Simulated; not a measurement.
# A single-molecule junction: (CH2)2 chain with thiolate ends, between Au (111) faces with adatoms

Aim: how well does this molecule conduct, and through which levels?

Program: an electronic-structure code. Level of theory: DFT PBE, plane waves, PAW; relaxation of a junction, electrodes held but for their tips, in the first sound run; inputs show where later runs differ. Results are calculated unless marked as measured.

## Step 1: The structure

The cell holds 55 atoms: 47 Au, 2 S, 2 C and 4 H. Its edges and angles: a = 8.825 Å, b = 8.825 Å, c = 21.729 Å, α = 90.0°, β = 90.0°, γ = 60.0°. Electrodes: Au (111) 3x3 face with an adatom; the apex atoms were set 7.655 Å apart; the free molecule is SCCS. Regions: lower lead, 28 atoms (28 Au); bridge, 8 atoms (2 S, 2 C and 4 H); upper lead, 19 atoms (19 Au). The structure is stacked along c, and the current runs across the ab planes.

## Step 2: Relaxation of the scattering region

The bridge and the electrodes' tips relax, while 45 atoms stay at the lead's spacing, so that the ends still repeat as a lead. A lower cutoff serves here, since only the geometry is wanted.

Contents of input.yaml:

```yaml
crystal:
  lattice:
    - [8.8246926292, 0.0, 0.0]
    - [4.4123463146, 7.6424079975, 0.0]
    - [0.0, 0.0, 21.7294927377]
  atoms:
    - { symbol: Au, position: [0.833333333, 0.833333333, 0.0] }
    - { symbol: Au, position: [0.833333333, 0.166666667, 0.0] }
    - { symbol: Au, position: [0.833333333, 0.5, 0.0] }
    - { symbol: Au, position: [0.166666667, 0.833333333, 0.0] }
    - { symbol: Au, position: [0.166666667, 0.166666667, 0.0] }
    - { symbol: Au, position: [0.166666667, 0.5, 0.0] }
    - { symbol: Au, position: [0.5, 0.833333333, 0.0] }
    - { symbol: Au, position: [0.5, 0.166666667, 0.0] }
    - { symbol: Au, position: [0.5, 0.5, 0.0] }
    - { symbol: Au, position: [0.944444444, 0.944444444, 0.11053075] }
    - { symbol: Au, position: [0.944444444, 0.277777778, 0.11053075] }
    - { symbol: Au, position: [0.944444444, 0.611111111, 0.11053075] }
    - { symbol: Au, position: [0.277777778, 0.944444444, 0.11053075] }
    - { symbol: Au, position: [0.277777778, 0.277777778, 0.11053075] }
    - { symbol: Au, position: [0.277777778, 0.611111111, 0.11053075] }
    - { symbol: Au, position: [0.611111111, 0.944444444, 0.11053075] }
    - { symbol: Au, position: [0.611111111, 0.277777778, 0.11053075] }
    - { symbol: Au, position: [0.611111111, 0.611111111, 0.11053075] }
    - { symbol: Au, position: [0.055555556, 0.055555556, 0.221061499] }
    - { symbol: Au, position: [0.055555556, 0.388888889, 0.221061499] }
    - { symbol: Au, position: [0.055555556, 0.722222222, 0.221061499] }
    - { symbol: Au, position: [0.388888889, 0.055555556, 0.221061499] }
    - { symbol: Au, position: [0.388888889, 0.388888889, 0.221061499] }
    - { symbol: Au, position: [0.388888889, 0.722222222, 0.221061499] }
    - { symbol: Au, position: [0.722222222, 0.055555556, 0.221061499] }
    - { symbol: Au, position: [0.722222222, 0.388888889, 0.221061499] }
    - { symbol: Au, position: [0.722222222, 0.722222222, 0.221061499] }
    - { symbol: Au, position: [0.5, 0.5, 0.323855096] }
    - { symbol: S, position: [0.362918914, 0.499999248, 0.415264053] }
    - { symbol: C, position: [0.525918647, 0.499999412, 0.466564428] }
    - { symbol: C, position: [0.474081667, 0.499999501, 0.533435522] }
    - { symbol: S, position: [0.637081466, 0.499999554, 0.584735893] }
    - { symbol: H, position: [0.535937957, 0.616124611, 0.456196712] }
    - { symbol: H, position: [0.652063275, 0.383874269, 0.456196787] }
    - { symbol: H, position: [0.347937051, 0.616124579, 0.543803209] }
    - { symbol: H, position: [0.464062289, 0.383874374, 0.543803237] }
    - { symbol: Au, position: [0.5, 0.5, 0.676144904] }
    - { symbol: Au, position: [0.277777778, 0.277777778, 0.778938501] }
    - { symbol: Au, position: [0.277777778, 0.611111111, 0.778938501] }
    - { symbol: Au, position: [0.277777778, 0.944444444, 0.778938501] }
    - { symbol: Au, position: [0.611111111, 0.277777778, 0.778938501] }
    - { symbol: Au, position: [0.611111111, 0.611111111, 0.778938501] }
    - { symbol: Au, position: [0.611111111, 0.944444444, 0.778938501] }
    - { symbol: Au, position: [0.944444444, 0.277777778, 0.778938501] }
    - { symbol: Au, position: [0.944444444, 0.611111111, 0.778938501] }
    - { symbol: Au, position: [0.944444444, 0.944444444, 0.778938501] }
    - { symbol: Au, position: [0.388888889, 0.388888889, 0.88946925] }
    - { symbol: Au, position: [0.388888889, 0.722222222, 0.88946925] }
    - { symbol: Au, position: [0.388888889, 0.055555556, 0.88946925] }
    - { symbol: Au, position: [0.722222222, 0.388888889, 0.88946925] }
    - { symbol: Au, position: [0.722222222, 0.722222222, 0.88946925] }
    - { symbol: Au, position: [0.722222222, 0.055555556, 0.88946925] }
    - { symbol: Au, position: [0.055555556, 0.388888889, 0.88946925] }
    - { symbol: Au, position: [0.055555556, 0.722222222, 0.88946925] }
    - { symbol: Au, position: [0.055555556, 0.055555556, 0.88946925] }
kpoints:
  mp_grid: { grid: [2, 2, 1] }
scf:
  occupations: { method: fermi_dirac, width: 0.1 }
hamiltonian:
  xc: pbe
relax:
  constraints:
    - { sites: [0, 1, 2, 3, 4, 5, 6, 7, 8, 9, 10, 11, 12, 13, 14, 15, 16, 17, 18, 19, 20, 21, 22, 23, 24, 25, 26, 37, 38, 39, 40, 41, 42, 43, 44, 45, 46, 47, 48, 49, 50, 51, 52, 53, 54] }
  f_tol: 0.06
  max_steps: 35
basis:
  ecutwfc: "350 eV"
```

On the command line:

```bash
> dft run input.yaml --threads 16 --pin off --max-ram 32768MiB --backend cpu --events-out ev --progress --plain --runs-dir out
```

Numbers of over 12 decimals in the logs are rounded to 6 here.

The program printed:

```text
Warning: the atoms were moved onto the symmetric positions of the space group found under crystal.symmetry.tolerance 1.0e-5 (fractional; no operation is sought that the atoms, as they stand in a round, miss by more than twice it, and no atom is moved by as much as it), and the run uses the moved positions. Before a round's move an operation carried an atom to 8.15e-6 Å from where it should land, the largest such dist [...]
Warning: basis.ecutwfc = 350 eV is below the records' recommended 420 eV, and the density's cutoff is lower with it unless basis.ecutrho_ratio is high enough to keep the records' density cutoff: compare with a run at a higher cutoff
Engine: dft, aarch64-unknown-linux-gnu
Pseudopotentials: kind: paw
Pseudopotential: Au, paw, valence charge 19, recommended cutoff 420 eV (normal), Au.paw
Pseudopotential: S, paw, valence charge 6, recommended cutoff 420 eV (normal), S.paw
Pseudopotential: C, paw, valence charge 4, recommended cutoff 420 eV (normal), C.paw
Pseudopotential: H, paw, valence charge 1, recommended cutoff 420 eV (normal), H.paw
Functional definition: PBE
  parameter kappa = 0.804
  parameter beta = 0.066725
  exchange = pbe_x(kappa = kappa, mu = beta*pi^2/3)
  correlation = pbe_c(beta = beta)
Crystal: 55 atoms, lattice volume = 1465.478 Å³
Basis set: ecut = 350 eV, 21901 PW (Γ), exchange–correlation on 108×108×270 points (8 copies of the dense FFT grid, shifted against one another)
Bands: 551, of which v1, the nominal top of the filled ones, is band 459 counted from 1 (458 counted from 0)
Symmetry: 2 space group operations
Space group: P-1 (ITA 2), of the structure as read, at distance tolerance 1.1e-4 Å
k-points: 4
Non-local potential: Au, projectors of the file, l = 0: 3, l = 1: 2, l = 2: 2, l = 3: 1
Non-local potential: S, projectors of the file, l = 0: 2, l = 1: 2, l = 2: 2
Non-local potential: C, projectors of the file, l = 0: 2, l = 1: 2, l = 2: 1
Non-local potential: H, projectors of the file, l = 0: 2, l = 1: 1
PAW form: soft (Blöchl's): semilocal exchange-correlation on the pseudo side does not see the compensation charge
PAW one-centre angular grid: Au, 590 points (default); XC on 64 Gauss nodes
PAW one-centre angular grid: S, 110 points (default); XC on 64 Gauss nodes
PAW one-centre angular grid: C, 110 points (default); XC on 64 Gauss nodes
PAW one-centre angular grid: H, 110 points (default); XC on 64 Gauss nodes
Initial density: superposition of atomic densities (neutral atoms: chi_scale 0, normalization atom), corrected by the library's trained network
Initial wavefunctions: pseudopotential atomic-orbital guess
Functional: x = pbe(κ = 0.804, μ = 0.219515), c = pbe(β = 0.066725)
SCF iter   1: F=—  HF=-620380.414716 eV  |F-HF|=—  |Δ(HF+E_count)|=         —  Δρ=4.92e-3  dr2=6.27e0  ethr=1.77e-3  ⟨swp⟩=6.0  Hψ=8347  notcnv=0  defer=120
preconditioner: auto → LDOS  [metal: Δε(μ)=0.027 eV  Ē_g=8.913 eV  σ=0.100 eV  W_gap=0.07  n_scr=412 (ndim 8)  ℏωp=22.6 eV  f_vac=0.339  D(μ)=34.78/eV (n_scr^D=212)  β→1.0]
SCF iter   2: F=—  HF=-620380.110179 eV  |F-HF|=—  |Δ(HF+E_count)|=   3.05e-1  Δρ=4.41e-3  dr2=1.03e0  ethr=6.83e-4  ⟨swp⟩=1.8  Hψ=2546  notcnv=0  defer=254
SCF iter   3: F=—  HF=-620380.056610 eV  |F-HF|=—  |Δ(HF+E_count)|=   5.36e-2  Δρ=1.07e-3  dr2=2.31e-1  ethr=1.12e-4  ⟨swp⟩=1.0  Hψ=2536  notcnv=0  defer=243
SCF iter   4: F=—  HF=-620380.048353 eV  |F-HF|=—  |Δ(HF+E_count)|=   8.26e-3  Δρ=5.93e-4  dr2=1.77e-2  ethr=2.52e-5  ⟨swp⟩=2.0  Hψ=1968  notcnv=0  defer=243
SCF iter   5: F=—  HF=-620380.049405 eV  |F-HF|=—  |Δ(HF+E_count)|=   1.05e-3  Δρ=3.81e-4  dr2=1.07e-2  ethr=1.93e-6  ⟨swp⟩=2.0  Hψ=3038  notcnv=0  defer=243
SCF iter   6: F=—  HF=-620380.048631 eV  |F-HF|=—  |Δ(HF+E_count)|=   7.74e-4  Δρ=9.01e-5  dr2=4.57e-4  ethr=1.16e-6  ⟨swp⟩=2.0  Hψ=2611  notcnv=0  defer=244
SCF iter   7: F=—  HF=-620380.048572 eV  |F-HF|=—  |Δ(HF+E_count)|=   5.88e-5  Δρ=4.37e-5  dr2=2.41e-4  ethr=4.98e-8  ⟨swp⟩=2.0  Hψ=3092  notcnv=0  defer=244
SCF iter   8: F=-620380.048556 eV  HF=-620380.048558 eV  |F-HF|=2.41e-6  |Δ(HF+E_count)|=   1.39e-5  Δρ=8.93e-6  dr2=2.94e-6  ethr=9.81e-9  ⟨swp⟩=3.0  Hψ=6585  notcnv=0
SCF 1 converged in 8 iterations: F = -620380.048556 eV  dr2 = 2.94e-6
  greatest PAW one-centre occupation: 1.001 electrons in one spin orbital (limit 2), on the Au atom at site 38 (counted from 0), in its partial waves of l = 0
relax step   1: F+E_penalty+E_count = -620380.04855562 eV  Δ(F+E_penalty+E_count) = +0.000e0 eV  max|allowed force component| = 5.298e-1 eV/Å  Δτ_max = 0.0000 Å  (8 SCF iters, dr2 threshold 9.00e-5 eV, accepted)
Initial density: handed on by an earlier stage of this run
Initial wavefunctions: those handed on with the density
iter 1 solved again at ethr=6.55e-5 eV; its pass at ethr=3.10e-3 eV (dr2=6.01e-1 eV) is discarded
SCF iter   1: F=—  HF=-620380.236448 eV  |F-HF|=—  |Δ(HF+E_count)|=         —  Δρ=8.08e-3  dr2=6.03e-1  ethr=6.55e-5  ⟨swp⟩=2.0  Hψ=8227  notcnv=0  defer=239
preconditioner: auto → LDOS  [metal: Δε(μ)=0.121 eV  Ē_g=9.026 eV  σ=0.100 eV  W_gap=0.28  n_scr=412 (ndim 8)  ℏωp=22.6 eV  f_vac=0.342  D(μ)=31.05/eV (n_scr^D=186)  β→1.0]
SCF iter   2: F=—  HF=-620380.174827 eV  |F-HF|=—  |Δ(HF+E_count)|=   6.16e-2  Δρ=2.96e-3  dr2=1.94e-1  ethr=6.55e-5  ⟨swp⟩=3.0  Hψ=4096  notcnv=0  defer=239
SCF iter   3: F=—  HF=-620380.122714 eV  |F-HF|=—  |Δ(HF+E_count)|=   5.21e-2  Δρ=1.07e-3  dr2=2.52e-2  ethr=2.12e-5  ⟨swp⟩=3.0  Hψ=3756  notcnv=0  defer=239
SCF iter   4: F=—  HF=-620380.116388 eV  |F-HF|=—  |Δ(HF+E_count)|=   6.33e-3  Δρ=2.25e-4  dr2=1.27e-3  ethr=2.75e-6  ⟨swp⟩=2.2  Hψ=3389  notcnv=0  defer=242
SCF iter   5: F=—  HF=-620380.119067 eV  |F-HF|=—  |Δ(HF+E_count)|=   2.68e-3  Δρ=7.18e-5  dr2=2.09e-4  ethr=1.38e-7  ⟨swp⟩=3.0  Hψ=3275  notcnv=0  defer=242
SCF iter   6: F=-620380.119019 eV  HF=-620380.119029 eV  |F-HF|=1.03e-5  |Δ(HF+E_count)|=   3.81e-5  Δρ=2.44e-5  dr2=1.44e-5  ethr=1.91e-9  ⟨swp⟩=3.5  Hψ=8336  notcnv=0
SCF 2 converged in 6 iterations: F = -620380.119019 eV  dr2 = 1.44e-5
relax step   2: F+E_penalty+E_count = -620380.11901901 eV  Δ(F+E_penalty+E_count) = -7.046e-2 eV  max|allowed force component| = 1.190e0 eV/Å  Δτ_max = 0.1918 Å  (6 SCF iters, dr2 threshold 1.75e-5 eV, accepted)
SCF iter   1: F=—  HF=-620380.232532 eV  |F-HF|=—  |Δ(HF+E_count)|=         —  Δρ=2.28e-3  dr2=3.54e-2  ethr=5.38e-5  ⟨swp⟩=4.0  Hψ=5144  notcnv=0  defer=262
preconditioner: auto → LDOS  [metal: Δε(μ)=0.127 eV  Ē_g=9.022 eV  σ=0.100 eV  W_gap=0.29  n_scr=412 (ndim 8)  ℏωp=22.6 eV  f_vac=0.342  D(μ)=31.25/eV (n_scr^D=186)  β→1.0]
[...]
SCF converged after 7 iterations
Free energy (F): -620380.252758 eV
Harris-Foulkes:  -620380.252758 eV  (|F-HF|=3.84e-9)
Internal energy: -620379.249539 eV  (E = F + TS)
E sigma→0 (E₀):  -620379.751149 eV
Entropy (-TS):   -1.003219 eV (-18.240 meV/atom)
Fermi energy:    9.327134 eV
--- Per-component energies (eV) ---
  E_band       = -19441.916658
  E_kinetic    = 28839.827451
  E_local      = -721392.905645  (includes V_loc(G=0)·N_el)
  E_nonlocal   = 3604.084473
  E_hartree    = 349881.518636
  E_xc         = -11011.779143
  E_vxc        = -13232.108370  (∫ρ·V_xc dr)
  E_paw        = -457617.119381  (= ΣΔE_a)
  E_vpaw       = -17023.991452  (= ΣTr[D̂ρ^β])
  E_aug_tail   = 0.156690  (compensation charges beyond the density's cutoff)
  E_ewald      = 187316.967379
  E_smearing   = -1.003219  (= −TS)
  E_closure    = 0.000000  (closes the sum)
  Σ components = -620380.252758   (vs F -620380.252758, Δ=0.00e0)
--- Forces (eV/Å), atoms counted from 1 ---
  atom   1  Au    -0.01131028    -0.00540700    -0.00819534
  atom   2  Au     0.00394999    -0.00485806     0.00060652
  atom   3  Au     0.01095338     0.00599233     0.00387900
  atom   4  Au    -0.00394999     0.00485806    -0.00060652
  atom   5  Au     0.01131028     0.00540700     0.00819534
  atom   6  Au    -0.01095338    -0.00599233    -0.00387900
  atom   7  Au     0.01307144     0.00885489     0.00347649
  atom   8  Au    -0.01307144    -0.00885489    -0.00347649
  atom   9  Au     0.00000000     0.00000000     0.00000000
  atom  10  Au     0.00518264     0.00434629    -0.23329239
  atom  11  Au    -0.05977134     0.01212846    -0.17618577
  atom  12  Au    -0.00659179     0.02203982    -0.22253679
  atom  13  Au    -0.01904143    -0.05775571    -0.17534846
  atom  14  Au     0.05682854     0.03183320    -0.16782404
  atom  15  Au     0.01093224    -0.00265510    -0.30133417
  atom  16  Au     0.01558683    -0.01513935    -0.22041811
  atom  17  Au     0.00286802     0.01053281    -0.30585226
  atom  18  Au    -0.00657868    -0.00464287    -0.32448783
  atom  19  Au    -0.00112794    -0.00069098     0.06153729
  atom  20  Au     0.01424765    -0.00658216     0.09462752
  atom  21  Au    -0.11393196     0.06635662     0.10020192
  atom  22  Au     0.00117102     0.01645973     0.09385971
  atom  23  Au    -0.41773496    -0.24739616    -0.11174398
  atom  24  Au     0.08867170     0.33895828     0.13137865
  atom  25  Au     0.00020469    -0.13178556     0.09937966
  atom  26  Au     0.31748723    -0.09454121     0.14410808
  atom  27  Au     0.06081237     0.03560302     0.16263579
  atom  28  Au    -0.00262391    -0.00047287     0.01141431
  atom  29  S      0.01584035     0.00582977     0.00323448
  atom  30  C      0.00475262     0.00091160    -0.01092162
  atom  31  C     -0.00475262    -0.00091160     0.01092162
  atom  32  S     -0.01584035    -0.00582977    -0.00323448
  atom  33  H     -0.01065548    -0.01628052     0.00308226
  atom  34  H     -0.01928277     0.01474158     0.00442619
  atom  35  H      0.01928277    -0.01474158    -0.00442619
  atom  36  H      0.01065548     0.01628052    -0.00308226
  atom  37  Au     0.00262391     0.00047287    -0.01141431
  atom  38  Au    -0.06081237    -0.03560302    -0.16263579
  atom  39  Au    -0.31748723     0.09454121    -0.14410808
  atom  40  Au    -0.00020469     0.13178556    -0.09937966
[...]
atom  44  Au     0.11393196    -0.06635662    -0.10020192
  atom  45  Au    -0.01424765     0.00658216    -0.09462752
  atom  46  Au     0.00112794     0.00069098    -0.06153729
  atom  47  Au     0.00657868     0.00464287     0.32448783
  atom  48  Au    -0.00286802    -0.01053281     0.30585226
  atom  49  Au    -0.01558683     0.01513935     0.22041811
  atom  50  Au    -0.01093224     0.00265510     0.30133417
  atom  51  Au    -0.05682854    -0.03183320     0.16782404
  atom  52  Au     0.01904143     0.05775571     0.17534846
  atom  53  Au     0.00659179    -0.02203982     0.22253679
  atom  54  Au     0.05977134    -0.01212846     0.17618577
  atom  55  Au    -0.00518264    -0.00434629     0.23329239
  max |Σ_I F_I| component: 1.67e-16 eV/Å
--- Relaxed structure (13 steps of the walk, 11 accepted, 0 SCFs on fresh bases) ---
  F+E_penalty+E_count = -620380.25275802 eV   max|allowed force component| = 1.928e-2 eV/Å
  atoms:
    - { symbol: Au, position: [0.833333, 0.833333, 2.7124767266905668e-17] }
    - { symbol: Au, position: [0.833333333, 0.166667, 2.7124767266905668e-17] }
    - { symbol: Au, position: [0.833333, 0.5, 2.7124767266905668e-17] }
    - { symbol: Au, position: [0.166666667, 0.833333, 2.7124767266905668e-17] }
    - { symbol: Au, position: [0.166667, 0.166667, 2.7124767266905668e-17] }
    - { symbol: Au, position: [0.166667, 0.5, 2.7124767266905668e-17] }
    - { symbol: Au, position: [0.5, 0.833333, 2.7124767266905668e-17] }
    - { symbol: Au, position: [0.5, 0.166667, 2.7124767266905668e-17] }
    - { symbol: Au, position: [0.500000, 0.5, 2.7124767266905668e-17] }
    - { symbol: Au, position: [0.944444, 0.944444, 0.110531] }
    - { symbol: Au, position: [0.944444444, 0.277778, 0.110531] }
    - { symbol: Au, position: [0.944444, 0.611111, 0.110531] }
    - { symbol: Au, position: [0.277778, 0.944444, 0.110531] }
    - { symbol: Au, position: [0.277778, 0.277778, 0.110531] }
    - { symbol: Au, position: [0.277777778, 0.611111, 0.110531] }
    - { symbol: Au, position: [0.611111, 0.944444, 0.110531] }
    - { symbol: Au, position: [0.611111, 0.277778, 0.110531] }
    - { symbol: Au, position: [0.611111111, 0.611111, 0.110531] }
    - { symbol: Au, position: [0.055556, 0.055556, 0.221061] }
    - { symbol: Au, position: [0.055556, 0.388889, 0.221061] }
    - { symbol: Au, position: [0.055556, 0.722222, 0.221061] }
    - { symbol: Au, position: [0.388889, 0.055556, 0.221061] }
    - { symbol: Au, position: [0.388888889, 0.388889, 0.221061] }
    - { symbol: Au, position: [0.388889, 0.722222, 0.221061] }
    - { symbol: Au, position: [0.722222, 0.055556, 0.221061] }
    - { symbol: Au, position: [0.722222, 0.388889, 0.221061] }
    - { symbol: Au, position: [0.722222, 0.722222, 0.221061] }
    - { symbol: Au, position: [0.500221, 0.500913, 0.319621] }
    - { symbol: S, position: [0.426844, 0.437692, 0.412025] }
    - { symbol: C, position: [0.533051, 0.507690, 0.468376] }
    - { symbol: C, position: [0.466949, 0.492310, 0.531624] }
    - { symbol: S, position: [0.573156, 0.562308, 0.587975] }
    - { symbol: H, position: [0.499575, 0.643431, 0.459385] }
    - { symbol: H, position: [0.675791, 0.423149, 0.465363] }
    - { symbol: H, position: [0.324209, 0.576851, 0.534637] }
    - { symbol: H, position: [0.500425, 0.356569, 0.540615] }
    - { symbol: Au, position: [0.499779, 0.499087, 0.680379] }
    - { symbol: Au, position: [0.277778, 0.277778, 0.778939] }
    - { symbol: Au, position: [0.277777778, 0.611111, 0.778939] }
    - { symbol: Au, position: [0.277778, 0.944444, 0.778939] }
    - { symbol: Au, position: [0.611111, 0.277778, 0.778939] }
    - { symbol: Au, position: [0.611111111, 0.611111, 0.778939] }
    - { symbol: Au, position: [0.611111, 0.944444, 0.778939] }
    - { symbol: Au, position: [0.944444444, 0.277778, 0.778939] }
    - { symbol: Au, position: [0.944444, 0.611111, 0.778939] }
    - { symbol: Au, position: [0.944444, 0.944444, 0.778939] }
    - { symbol: Au, position: [0.388888889, 0.388889, 0.889469] }
    - { symbol: Au, position: [0.388889, 0.722222, 0.889469] }
    - { symbol: Au, position: [0.388889, 0.055556, 0.889469] }
    - { symbol: Au, position: [0.722222, 0.388889, 0.889469] }
    - { symbol: Au, position: [0.722222, 0.722222, 0.889469] }
    - { symbol: Au, position: [0.722222, 0.055556, 0.889469] }
    - { symbol: Au, position: [0.055556, 0.388889, 0.889469] }
    - { symbol: Au, position: [0.055556, 0.722222, 0.889469] }
    - { symbol: Au, position: [0.055556, 0.055556, 0.889469] }
```

It took 4.9 min on 16 threads of Arm Neoverse N1, shared host; peak memory 9.1 GiB; 73 min of CPU time.

This run has no spin polarisation although its electron count is odd.

The steps of the relaxation:

```
step  energy less that of the first step (eV)  largest force component (eV/Å)
   1                                   0.0000                          0.5298
   2                                  -0.0705                          1.1897
   3                                  -0.1784                          0.2405
   4                                  -0.1751                          0.4642
   5                                  -0.1866                          0.0287
   6                                  -0.1914                          0.0812
   7                                  -0.1945                          0.1744
   8                                  -0.1984                          0.1194
   9                                  -0.2008                          0.0532
  10                                  -0.2008                          0.0533
  11                                  -0.2032                          0.0426
  12                                  -0.2029                          0.1260
  13                                  -0.2042                          0.0193
```

Relaxation steps 4, 12 were tried and not accepted.

Forces are held to the 2 operations that the run works with; a distortion that breaks them can't arise in this run.

The atoms that moved most (Å):

| atom | dx | dy | dz | length |
| --- | --- | --- | --- | --- |
| S32 | -0.289 | 0.476 | 0.070 | 0.562 |
| S29 | 0.289 | -0.476 | -0.070 | 0.562 |
| H34 | 0.383 | 0.300 | 0.199 | 0.526 |
| H35 | -0.383 | -0.300 | -0.199 | 0.526 |
| H33 | -0.200 | 0.209 | 0.069 | 0.298 |
| H36 | 0.200 | -0.209 | -0.069 | 0.298 |
| C30 | 0.097 | 0.059 | 0.039 | 0.120 |
| C31 | -0.097 | -0.059 | -0.039 | 0.120 |

This step gave:

```
energy at zero smearing : -620379.7511 eV
```

The largest force component on a free atom ends at 0.019 eV/Å, under the limit of 0.06. The apex atoms end 7.84 Å apart, and their nearest bridge atoms lie at 2.26 Å (Au–S) and 2.26 Å (Au–S).

(Part 1 of 3 ends here.)

[Logs are printed without paths, hosts, clocks, repeated set-up lines and the standing remarks that a program may print on its own settings, such as how far it seeks lower states.]

[Hosts, paths, dates, database ids (printed as entryN), source tags and the programs' standing remarks are cut or masked in the printed files.]
